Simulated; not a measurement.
# One crystal, many levels of theory: WS2/WSe2 (heterobilayer)

Which level of theory is worth its cost for the gap of WS2/WSe2 (heterobilayer)?

Calculated with an electronic-structure code; density functionals, hybrids and G0W0, plane waves, PAW.

Report form: the programs' logs are mostly left out.

In doubt: masses and optical values from hybrid runs of this build are listed as unsure (step 6), which bears on the screening that GW takes from such a start.

### Step 1. The structure

The cell holds 6 atoms: 2 W, 2 S and 2 Se. Cell: a = 3.217 Å, b = 3.217 Å, c = 42.200 Å, α = 90.0°, β = 90.0°, γ = 120.0°. Regions: layer 1 (WS2), 3 atoms (1 W and 2 S); layer 2 (WSe2), 3 atoms (1 W and 2 Se). Vacuum lies along c.

The structure was relaxed with PBE-D3(BJ). At the settings of the band run the largest force is still 0.13 eV/Å. The runs that relaxed it are not among those shown. Spin-orbit coupling is left out unless a step names it. The default PAW set here is soft_1. Its files were made with PBE. The Coulomb interaction is cut off across the vacuum.

### Step 2. PBE on the 9×9×1 mesh

The cheap functional maps the bands first; the places of the edges decide which points the dearer methods must see.

This step: DFT, PBE, plane waves, PAW.

input.yaml reads:

```yaml
crystal:
  lattice:
    - [3.2170112276, 0.0, 0.0]
    - [-1.6085056138, 2.7860134473, 0.0]
    - [0.0, 0.0, 42.2]
  atoms:
    - { symbol: W, position: [0.3333333333, 0.6666666667, 0.4241978295] }
    - { symbol: S, position: [0.6666666667, 0.3333333333, 0.4610241516] }
    - { symbol: S, position: [0.6666666667, 0.3333333333, 0.3873417109] }
    - { symbol: W, position: [0.6666666667, 0.3333333333, 0.5721357674] }
    - { symbol: Se, position: [0.3333333333, 0.6666666667, 0.6126582891] }
    - { symbol: Se, position: [0.3333333333, 0.6666666667, 0.5316346086] }
  periodic: [true, true, false]
kpoints:
  mp_grid: { grid: [9, 9, 1] }
  band_path:
    path:
      - [0, 0, 0]
      - [0.5, 0, 0]
      - [0.3333333333333, 0.3333333333333, 0]
      - [0, 0, 0]
    npoints: 10
hamiltonian:
  xc: pbe
  pseudopotentials: { kind: paw, paw: { folder: "./paw" } }
scf:
  occupations: { method: fermi_dirac, width: 0.02 }
  n_extra_bands: 6
output:
  eigenvalues: true
  forces: true
  stress: true
  write_density: true
  write_potential: true
  elf: true
  volumetric_format: npy
```

On the command line:

```console
$ dft run input.yaml --threads 3 --pin off --max-ram 92160MiB --backend cuda --events-out ev --progress --plain --runs-dir out --devices 1 --max-vram 13GiB
```

Run time: 16 s. Hardware: 1 × NVIDIA H100 80GB HBM3 (shared by 6 runs) with 3 threads of AMD EPYC 7R13 (Zen 3), shared host; peak memory 1.1 GiB.

Numbers from this step:

```
filled bands                    : 36
gap                             : 0.9786 eV
valence top at                  : K
conduction bottom at            : K
least direct gap                : 0.9786 eV
cell height                     : 42.2 Å
thickness between outer atoms   : 9.508 Å
ionisation potential (top face) : 4.991 eV
electron affinity (top face)    : 4.012 eV
```

The gap is direct, at (0.333, 0.333, 0.000).

### Step 3. PBE+SOC on the 9×9×1 mesh

Spin-orbit coupling can split or shift the edges; a non-collinear run measures by how much.

This step: DFT, PBE with spin-orbit coupling, plane waves, PAW.

Changes to input.yaml since step 2:

```diff
@@ -16,14 +16,13 @@
   band_path:
-    path:
-      - [0, 0, 0]
-      - [0.5, 0, 0]
-      - [0.3333333333333, 0.3333333333333, 0]
-      - [0, 0, 0]
-    npoints: 10
+    path: [[0.0, 0.0, 0.0], [0.5, 0.0, 0.0], [0.3333333333, 0.3333333333, 0.0]]
+    npoints: 1
 hamiltonian:
   xc: pbe
-  pseudopotentials: { kind: paw, paw: { folder: "./paw" } }
+  pseudopotentials: { kind: paw_fr, paw: { folder: "./paw" } }
 scf:
   occupations: { method: fermi_dirac, width: 0.02 }
-  n_extra_bands: 6
+  n_extra_bands: 12
+magnetization:
+  noncollinear: true
+  spin_orbit: true
 output:
@@ -32,5 +31 @@
   stress: true
-  write_density: true
-  write_potential: true
-  elf: true
-  volumetric_format: npy
```

Wall time 22 s (1 × NVIDIA H100 80GB HBM3 (shared by 6 runs) with 3 threads); peak memory 1.2 GiB.

This step gave:

```yaml
gap: 0.7357 eV
valence_top_at: K
conduction_bottom_at: K
least_direct_gap: 0.7357 eV
cell_height: 42.2 Å
thickness_between_outer_atoms: 9.508 Å
ionisation_potential_top_face: 4.770 eV
electron_affinity_top_face: 4.034 eV
```

The gap stands −0.24 eV against PBE.

### Step 4. HSE06 on the 9×9×1 mesh

HSE06 mixes in a quarter of exact exchange at short range. Exchange couples all pairs of k points, which makes a full band path dear, so levels are read on the mesh and at chosen points.

This step: DFT, HSE06, plane waves, PAW.

Changes to input.yaml since step 3:

```diff
@@ -19,13 +19,8 @@
 hamiltonian:
-  xc: pbe
-  pseudopotentials: { kind: paw_fr, paw: { folder: "./paw" } }
+  xc: hse06
+  pseudopotentials: { kind: paw, paw: { folder: "./paw" } }
 scf:
-  occupations: { method: fermi_dirac, width: 0.02 }
-  n_extra_bands: 12
-magnetization:
-  noncollinear: true
-  spin_orbit: true
+  occupations: { method: fixed }
+  n_extra_bands: 6
 output:
   eigenvalues: true
-  forces: true
-  stress: true
```

Run time: 87 s. Hardware: 1 × NVIDIA H100 80GB HBM3 (shared by 6 runs) with 3 threads; peak memory 2 GiB; 62 s of CPU time.

Numbers from this step:

```
gap                             : 1.386 eV
valence top at                  : K
conduction bottom at            : K
least direct gap                : 1.386 eV
ionisation potential (top face) : 5.381 eV
electron affinity (top face)    : 3.995 eV
```

The gap stands +0.41 eV against PBE.

### Step 5. G0W0@PBE, 9×9×1 mesh, 733 empty bands, screening to 90 eV

Now the one-shot GW correction: screening in the RPA, then the self-energy of the levels asked for.

This step: G0W0 on PBE, plane waves, PAW.

Changes to input.yaml since step 4:

```diff
@@ -15,7 +15,4 @@
   mp_grid: { grid: [9, 9, 1] }
-  band_path:
-    path: [[0.0, 0.0, 0.0], [0.5, 0.0, 0.0], [0.3333333333, 0.3333333333, 0.0]]
-    npoints: 1
 hamiltonian:
-  xc: hse06
+  xc: pbe
   pseudopotentials: { kind: paw, paw: { folder: "./paw" } }
@@ -23,4 +20,8 @@
   occupations: { method: fixed }
-  n_extra_bands: 6
-output:
-  eigenvalues: true
+  convergence: { dr2_threshold: 1.0e-10 }
+gw:
+  n_empty_bands: 733
+  ecut_chi: 90.0
+  qp_bands: [v2, c2]
+  qp_kpoints: band_edges
+  screening: { model: contour_deformation }
```

Run time: 2.3 min. Hardware: 1 × NVIDIA H100 80GB HBM3 (shared by 6 runs) with 3 threads; peak memory 3.8 GiB; 2.7 min of CPU time.

Numbers from this step:

```
bands summed                                 : 769
plane waves in the screening matrix          : 791
G0W0 gap on the mesh                         : 1.645 eV
k of the valence top                         : 0.3333, 0.3333, 0
k of the conduction bottom                   : 0.3333, 0.3333, 0
starting gap on the mesh                     : 0.9788 eV
least direct G0W0 gap on the computed points : 1.645 eV
```

The gap on the mesh goes from 0.98 eV to 1.65 eV, a correction of +0.67 eV. Between the two edge states, bare exchange in place of the xc potential would open the gap by 4.60 eV, and correlation takes back 3.93 eV.

### Step 6. G0W0@HSE06, 9×9×1 mesh, 340 empty bands, screening to 54 eV

One-shot GW remembers its start. Another functional's orbitals and levels show by how much. Bands and cutoff are not those of the step before, so part of the change comes from them.

This step: G0W0 on HSE06, plane waves, PAW.

Changes to input.yaml since step 5:

```diff
@@ -16,3 +16,3 @@
 hamiltonian:
-  xc: pbe
+  xc: hse06
   pseudopotentials: { kind: paw, paw: { folder: "./paw" } }
@@ -20,6 +20,5 @@
   occupations: { method: fixed }
-  convergence: { dr2_threshold: 1.0e-10 }
 gw:
-  n_empty_bands: 733
-  ecut_chi: 90.0
+  n_empty_bands: 340
+  ecut_chi: 54
   qp_bands: [v2, c2]
```

It took 3 min on 1 × NVIDIA H100 80GB HBM3 (shared by 6 runs) with 3 threads; peak memory 3.2 GiB; 2.4 min of CPU time.

Numbers from this step:

```yaml
bands_summed: 376
plane_waves_in_the_screening_matrix: 297
g0w0_gap_on_the_mesh: 1.791 eV
k_of_the_valence_top: 0.3333, 0.3333, 0
k_of_the_conduction_bottom: 0.3333, 0.3333, 0
starting_gap_on_the_mesh: 1.386 eV
least_direct_g0w0_gap_on_the_computed_points: 1.791 eV
```

Against the run with 9×9×1 mesh, 733 empty bands, screening to 90 eV on PBE, the gap moves by +0.15 eV, while the start moved by +0.41 eV.

### Step 7. The ladder

Times are wall times on 1 × NVIDIA H100 80GB HBM3 (shared by 6 runs) with 3 threads of AMD EPYC 7R13 (Zen 3), shared host. The host was busy with other work, so they are no guide to cost. G0W0 rows are gaps on the mesh, lowered by the amount that the mesh misses the start's edges, a rough step that assumes the same correction there, and left as they are where G0W0 moved an edge. Each GW time includes its own self-consistent start, and the row with a band path holds that path's cost.

| level | mesh | empty bands, cutoff | gap (eV) | least direct gap (eV) | time |
| --- | --- | --- | --- | --- | --- |
| PBE | 9×9×1 | - | 0.98 | 0.98 | 16 s |
| PBE+SOC | 9×9×1 | - | 0.74 | 0.74 | 22 s |
| HSE06 | 9×9×1 | - | 1.39 | 1.39 | 87 s |
| G0W0@PBE | 9×9×1 | 733, 90 eV | 1.65 | - | 2.3 min |
| G0W0@HSE06 | 9×9×1 | 340, 54 eV | 1.79 | - | 3 min |

### Step 8. Outcome

| Property | Result |
| --- | --- |
| PBE | 0.98 eV |
| PBE+SOC | 0.74 eV |
| HSE06 | 1.39 eV |
| G0W0@PBE | 1.65 eV (769 bands) |
| G0W0@HSE06 | 1.79 eV (376 bands) |
| how G0W0 is read | gap on the mesh, lowered by the amount that the mesh misses the start's edges, a rough step that assumes the same correction there |
| known limits | not at the basis limit; coarse mesh for a sheet; no spin-orbit coupling |

In words: No functional comes within 0.25 eV of G0W0@PBE. Of the functionals, HSE06 lies nearest G0W0@PBE (−0.26 eV). The G0W0 values span 0.15 eV over their starting points, which themselves span 0.41 eV; the highest and lowest are at different counts of bands, so the spread is not like for like. Spin-orbit coupling changes the PBE gap by −0.24 eV; only rows marked SOC hold it. The G0W0 rows differ in bands and cutoff, so their differences hold a basis part of either sign. Bands and cutoff are finite, so the gap is not at the basis limit. The miss can reach some tenths of an eV and take either sign; the mesh is an error of its own. The mesh in the plane is coarse for a sheet; gap and any exciton binding can still move on denser ones.

[Paths, hosts, dates, memory and timing lines, banners, echoed tables and standing remarks are left out of the program output.]

[Logs are printed without paths, hosts, clocks, repeated set-up lines and the standing remarks that a program may print on its own settings, such as how far it seeks lower states.]

[Runs of the session that timed out or met a known fault of the program may be left out.]

[Cells called generated may have been cut or substituted from an entry of the Crystallography Open Database or the Materials Project.]

[Hosts, paths, dates, database ids (printed as entryN), source tags and the programs' standing remarks are cut or masked in the printed files.]
